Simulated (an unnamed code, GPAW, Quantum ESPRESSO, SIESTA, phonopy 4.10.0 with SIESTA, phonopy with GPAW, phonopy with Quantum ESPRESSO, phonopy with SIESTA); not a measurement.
# KSrH3 (Pm-3m): modes at Γ in several programs, part 4 of 4

Aim: the zone-centre modes of KSrH3 (Pm-3m) from the forces on displaced atoms, in more than one program.

unnamed code; DFT LDA, scalar-relativistic, plane waves, PAW (first level; the others are named where they enter).

So far, highest optical zone-centre mode (no LO-TO term) (cm⁻¹): step 6 (linear response in the unnamed code, LDA) 1217; step 9 (from forces to phonons, GPAW LDA (own cell)) 1219; step 13 (from forces to phonons, Quantum ESPRESSO LDA (own cell)) 1221.

The structure was built from a prototype and need not be the compound's stable phase.

### Step 16. Force constants by phonopy, SIESTA LDA SZP

Level of this step: DFT LDA, numerical atomic orbitals (SZP), PseudoDojo norm-conserving pseudopotentials converted to PSML (phonopy 4.10.0 with SIESTA).

The input, phonons.py:

```python
import numpy as np
import phonopy

ph = phonopy.load('phonopy_disp.yaml', produce_fc=False, is_nac=False)
f = np.load('forces.npy')
ph.forces = f - f.mean(axis=1, keepdims=True)
ph.produce_force_constants()
ph.symmetrize_force_constants()
ph.run_qpoints([[0, 0, 0]])
print('THz', np.round(ph.qpoints.frequencies[0], 3))
ph.set_irreps([0, 0, 0], degeneracy_tolerance=0.05)
ph.show_irreps()
```

Command:

```
$ python phonons.py
```

The program printed:

```text
THz [-5.863 -5.863 -5.863 -3.723 -3.723 -3.723 -0.    -0.     0.     6.657
  6.657  6.657 44.706 44.706 44.706]

-------------------------------
  Irreducible representations
-------------------------------
q-point: [0. 0. 0.]
Point group: m-3m
Point group at q-point: m-3m

Original rotation matrices:

     1         2         3         4         5         6
 --------  --------  --------  --------  --------  --------
  1  0  0  -1  0  0   0 -1  0   0  1  0  -1  0  0   1  0  0
  0  1  0   0 -1  0   1  0  0  -1  0  0   0 -1  0   0  1  0
  0  0  1   0  0 -1   0  0  1   0  0 -1   0  0  1   0  0 -1

     7         8         9        10        11        12
 --------  --------  --------  --------  --------  --------
[...]
13        14        15        16        17        18
 --------  --------  --------  --------  --------  --------
[...]
37        38        39        40        41        42
[...]
43        44        45        46        47        48
[...]
Transformation matrix:

 1.000  0.000  0.000
 0.000  1.000  0.000
[...]
C2        sgd       C3        S6        C4        S4
[...]
C3        S6        C2        sgd       C3        S6
[...]
C4        S4        C3        S6        C4        S4
[...]
C3        S6        C2        sgd       C3        S6
 --------  --------  --------  --------  --------  --------
[...]
C2        sgd       C3        S6        C4        S4
 --------  --------  --------  --------  --------  --------
[...]
0  0 -1   0  0  1   0  0 -1   0  0  1   0  0 -1   0  0  1
  0 -1  0   0  1  0  -1  0  0   1  0  0   0  1  0   0 -1  0

Character table:

  1 (  -5.863): T2u
    ( 3,   0.0) ( 3, 180.0) ( 1, 180.0) ( 1,   0.0) ( 1, 180.0) ( 1,   0.0)
    ( 1, 180.0) ( 1,   0.0) ( 1, 180.0) ( 1,   0.0) ( 1,   0.0) ( 1, 180.0)
    ( 1, 180.0) ( 1,   0.0) ( 1,   0.0) ( 1, 180.0) ( 0,   0.0) ( 0,   0.0)
[...]
4 (  -3.723): T1u
[...]
7 (   0.000): T1u
[...]
10 (   6.657): T1u
[...]
13 (  44.706): T1u
[...]
( 0,   0.0) ( 0,   0.0) ( 1, 180.0) ( 1,   0.0) ( 0,   0.0) ( 0,   0.0)
    ( 1, 180.0) ( 1,   0.0) ( 0,   0.0) ( 0,   0.0) ( 1,   0.0) ( 1, 180.0)
```

Worked out from the results:

```yaml
highest_optical_zone_centre_mode_no_lo_to_term: 1491 cm⁻¹
lowest_optical_zone_centre_mode: -195.6 cm⁻¹
```

No LO-TO term; unit eigenvectors of the mass-weighted matrix. The modes at Γ (shares of kinetic energy by element, %) (negative means imaginary):

```tsv
mode	frequency (cm⁻¹)	symmetry	K %	Sr %	H %
1	-195.6	T2u	0	0	100
2	-195.6	T2u	0	0	100
3	-195.6	T2u	0	0	100
4	-124.2	T1u	50	14	37
5	-124.2	T1u	50	14	37
6	-124.2	T1u	50	14	37
7	0.0	T1u	30	68	2
8	0.0	T1u	30	68	2
9	0.0	T1u	30	68	2
10	222.0	T1u	20	18	62
11	222.0	T1u	20	18	62
12	222.0	T1u	20	18	62
13	1491.2	T1u	0	1	99
14	1491.2	T1u	0	1	99
15	1491.2	T1u	0	1	99
```

Displacements in mode 1 (-195.6 cm⁻¹), the largest set to 1:
```
K1   0.00  0.00  0.00
Sr2  0.00  0.00  0.00
H3   0.00  1.00  0.00
H4   0.00  0.00  0.08
H5   0.00 -1.00 -0.08
```

Displacements in mode 11 (222.0 cm⁻¹), the largest set to 1:
```
K1  -0.02  0.13 -0.05
Sr2  0.01 -0.08  0.03
H3  -0.15  1.00  0.00
H4  -0.15  0.00 -0.36
H5   0.00  1.00 -0.36
```

The highest optical mode goes from 1217 cm⁻¹ in the first level to 1491 cm⁻¹ in the same cell.

### Step 17. Side by side: unnamed-code LDA and SIESTA LDA SZP

Numbers from this step:

```
root-mean-square difference : 141.6 cm⁻¹
largest difference          : 273.8 cm⁻¹
```

Optical modes, paired by symmetry label. Frequencies side by side, by row:

```tsv
q (reciprocal lattice)	mode	unnamed-code LDA (cm⁻¹)	SIESTA LDA SZP (cm⁻¹)
0 0 0	1	-242.9	-195.6
0 0 0	2	-242.9	-195.6
0 0 0	3	-242.9	-195.6
0 0 0	4	-158	-124.2
0 0 0	5	-158	-124.2
0 0 0	6	-158	-124.2
0 0 0	10	178.9	222
0 0 0	11	178.9	222
0 0 0	12	178.9	222
0 0 0	13	1217	1491
0 0 0	14	1217	1491
0 0 0	15	1217	1491
```

The largest difference on the solved modes is 273.8 cm⁻¹, 22 % of the first level's highest frequency, on a mode that goes from 1217 to 1491 cm⁻¹.

### Step 18. The ladder

Results are set side by side.

Optical modes at the zone centre, no LO-TO term. Levels:

```tsv
level	volume (Å³/atom)	highest (cm⁻¹)	median (cm⁻¹)	lowest optical (cm⁻¹)	imaginary modes	CPU time (s)
unnamed-code LDA	20.1	1217	10.5	-242.9	6	63.7
GPAW LDA 600 (own cell)	20.19	1219	13.1	-238.2	6	–
Quantum ESPRESSO LDA GBRV ultrasoft 40 (own cell)	20.07	1221	10.1	-243.9	6	–
SIESTA LDA SZP	20.1	1491	48.9	-195.6	6	–
```

The highest mode spans 1217.4 to 1491.2 cm⁻¹ over the rows.

### Step 19. What came out

```
space group after relaxation                                                       : Pm-3m
volume per atom                                                                    : 20.1 Å³
gap on the k-mesh                                                                  : 2.32 eV
highest and lowest optical mode, unnamed-code LDA                                        : 1217 and -243 cm⁻¹
highest and lowest optical mode, GPAW LDA 600 (own cell)                           : 1219 and -238 cm⁻¹
highest and lowest optical mode, Quantum ESPRESSO LDA GBRV ultrasoft 40 (own cell) : 1221 and -244 cm⁻¹
highest and lowest optical mode, SIESTA LDA SZP                                    : 1491 and -196 cm⁻¹
highest optical zone-centre mode (no LO-TO term) (first level)                     : 1217 cm⁻¹
```

With unnamed-code LDA the optical modes of KSrH3 at the zone centre run from 243i to 1217 cm⁻¹, so the structure is a saddle point at this level. Without the LO-TO term the highest polar mode is the transverse one. In the first level's cell, SIESTA LDA SZP misses unnamed-code LDA by 12 % of its highest frequency (root mean square). Each in its own relaxed cell, Quantum ESPRESSO LDA GBRV ultrasoft 40 misses unnamed-code LDA by 0.15 %, and GPAW LDA 600, the farthest, misses it by 0.26 % of its highest frequency (root mean square). Of the further levels GPAW LDA 600 (own cell) and Quantum ESPRESSO LDA GBRV ultrasoft 40 (own cell) stand closest, 0.31 % apart by the same measure. Imaginary modes count as negative numbers here; near zero a small change of the force constants moves a frequency far, so these shares overstate differences in soft modes and another measure could rank the levels otherwise. Every level has imaginary modes at the zone centre, so this structure is a saddle point. No LO-TO term was added to the displaced-cell results, so polar modes near Γ lack their splitting. These are harmonic frequencies at zero temperature: anharmonic shifts and linewidths and thermal expansion are left out. The structure is a hypothetical one, built on a prototype.

Wall times in the study that this comes from, which may hold more runs than are used here (LDA, KSrH3, 5 atoms), on shared hosts:

| program | run | k-mesh | cutoff | basis | supercell | hardware | runs | wall time |
| --- | --- | --- | --- | --- | --- | --- | --- | --- |
| unnamed code | SCF | 4×4×4 | 420 eV | – | – | 2 threads of Arm Neoverse V2 | 1 | 0.86 s |
| unnamed code | cell relaxation | 6×6×6 | 420 eV | – | – | 2 threads of Arm Neoverse V2 | 3 | 2.4 to 8.4 s each |
| unnamed code | DFPT phonons | 6×6×6 | 420 eV | – | – | 2 threads of Arm Neoverse V2 | 1 | 33 s |

[Host names and launcher messages were left out of these logs when they were recorded.]

[Logs are printed without paths, hosts, clocks, repeated set-up lines and the standing remarks that a program may print on its own settings, such as how far it seeks lower states.]

[Hosts, paths, dates, database ids (printed as entryN), source tags and the programs' standing remarks are cut or masked in the printed files.]

[This study's Quantum ESPRESSO runs used version 7.5.]
